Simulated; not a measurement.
Entries from a set of simulations; values are calculated unless marked as measured.

```xyz
11
Lattice="3.920 0.000 0.000 0.000 2.772 0.000 0.000 0.000 31.859" Properties=species:S:1:pos:R:3 subject="Surface bands of Pt(110), 11 layers" method="plane-wave DFT, PBE, built-in PAW (and 1 further level or step)" program="unnamed code" settings_of_one_run="cutoff 420 eV, 10×14×1 k-mesh, Fermi-Dirac occupations, smearing width 0.05 eV, surface Pt(110), 11 layers" cost="5 runs, 59 min in all on 4 threads of Arm Neoverse V2, shared host (the runs of this entry)" notes="The program’s warnings: xc potential rough in thin density. The slab has an inversion centre, so with spin-orbit coupling every level stays doubly degenerate, and a Rashba splitting of one face can’t be read off as a split pair. The in-plane lattice is held at a typed value, so part of the relaxation answers the strain against the functional’s own lattice constant. Image-potential states are missing at this level, since the potential falls off too fast in the vacuum." work_function="5.37 eV" surface_weighted_level_nearest_the_fermi_level_at_s="0.118 eV" surface_weighted_level_nearest_the_fermi_level_at_y="-0.188 eV" surface_weighted_level_nearest_the_fermi_level_at_the_zone_centre="0.397 eV" surface_weighted_level_nearest_the_fermi_level_at_x="0.0344 eV"
Pt    0.000    0.000    8.967
Pt    1.960    1.386   10.215
Pt    0.000    0.000   11.726
Pt    1.960    1.386   13.158
Pt    0.000    0.000   14.544
Pt    1.960    1.386   15.930
Pt    0.000    0.000   17.316
Pt    1.960    1.386   18.702
Pt    0.000    0.000   20.133
Pt    1.960    1.386   21.644
Pt    0.000    0.000   22.892
```

[Logs are printed without paths, hosts, clocks, repeated set-up lines and the standing remarks that a program may print on its own settings, such as how far it seeks lower states.]

[Hosts, paths, dates, database ids (printed as entryN), source tags and the programs' standing remarks are cut or masked in the printed files.]

[Maps of the electrostatic potential energy from the program leave out the sawtooth potential of an applied field or a dipole correction, so their vacuum need not be flat; planar profiles and work functions include it.]
